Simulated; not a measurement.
Computed results, one entry a study.

```
! title: BiAs (model cell, started as CsCl type): relaxing the cell for a phonon run
! method: DFT PBEsol, scalar-relativistic, plane waves, PAW
! program: unnamed code
! settings of one run: cutoff 420 eV, 12×12×12 k-mesh, Methfessel-Paxton occupations, smearing width 0.15 eV
! cost: 3 runs, 9.5 s in all on 4 threads of Arm Neoverse V2, shared host (the runs of this entry)
! notes: The structure was built from a prototype and need not be the compound’s stable phase. Spin-orbit coupling is left out, which can matter for the heavy elements here. The starting cell was built on a prototype and not taken from a measurement, so the phase need not exist.
! space group after relaxation (within 0.01 Å): Pm-3m
! lattice constant a: 3.629 Å
! lattice constant b: 3.629 Å
! lattice constant c: 3.629 Å
! volume per atom: 23.9 Å³
CELL_PARAMETERS angstrom
3.62892 0.00000 0.00000
0.00000 3.62892 0.00000
0.00000 0.00000 3.62892
ATOMIC_POSITIONS crystal
Bi 0.00000 0.00000 0.00000
As 0.50000 0.50000 0.50000
```

[Logs are printed without paths, hosts, clocks, repeated set-up lines and the standing remarks that a program may print on its own settings, such as how far it seeks lower states.]

[Hosts, paths, dates, database ids (printed as entryN), source tags and the programs' standing remarks are cut or masked in the printed files.]
